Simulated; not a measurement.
Entries from a set of simulations; values are calculated unless marked as measured.

### Generalised stacking fault on (111) (glide set) of a GaP-AlP solid solution (72 atoms): support functions against a reference

The cell holds 72 atoms: 18 Al, 36 P and 18 Ga. Cell: a = 6.683 Å, b = 11.576 Å, c = 19.136 Å, α = 90.0°, β = 86.7°, γ = 90.0°. It derives from GaP and AlP. zinc-blende GaP (a = 5.4569 A), cell with z along [111], 1 x 3 x 2 periods; the third cell vector is tilted by 0.167 of 1/2[11-2] and lengthened by 0.2 A, so the cell holds one fault (glide set); displaced by a Gaussian of 0.01 A; 18 of 36 Ga sites given to Al at random (lattice constant by Vegard's rule between GaP and AlP). The structure's axis is c.

| Quantity | Value |
| --- | --- |
| method | Kohn-Sham DFT, PBE, PAW (set soft_2), plane waves (and 2 further levels or steps) |
| program | unnamed code |
| settings of one run | cutoff 420 eV, 2×1×1 k-mesh, Gaussian occupations, smearing width 0.05 eV |
| cost | 5 runs, 7 min in all on 4 threads of Intel Xeon 6975P-C (Granite Rapids), shared host (the runs of this entry) |
| notes | The geometry was built by rule, was displaced at random and isn’t relaxed at this level: its force components are 0.33 eV/Å r.m.s. The host structure and its lattice constant were typed by rule, without a check against the phase diagram. |
| free energy per atom | -1458.3553 eV/atom |
| density | 3.209 g/cm³ |
| pressure | 3.363 GPa |
| r.m.s. force component | 0.3284 eV/Å |
| spacing of highest filled and lowest empty level | 0.4698 eV |
| wall time of the 3 DFT runs | 6.8 min |

Against plane waves at 420 eV, the forces differ by 0.40 meV/Å (0.12 %) with support functions medium. At 72 atoms the fastest of the runs at a preset level, support functions low, takes roughly 5.7 times the time of plane waves (whose run also made extra analyses, so the like-for-like ratio is larger), in 12 SCF cycles against 9.

[Hosts, paths, dates, database ids (printed as entryN), source tags and the programs' standing remarks are cut or masked in the printed files.]
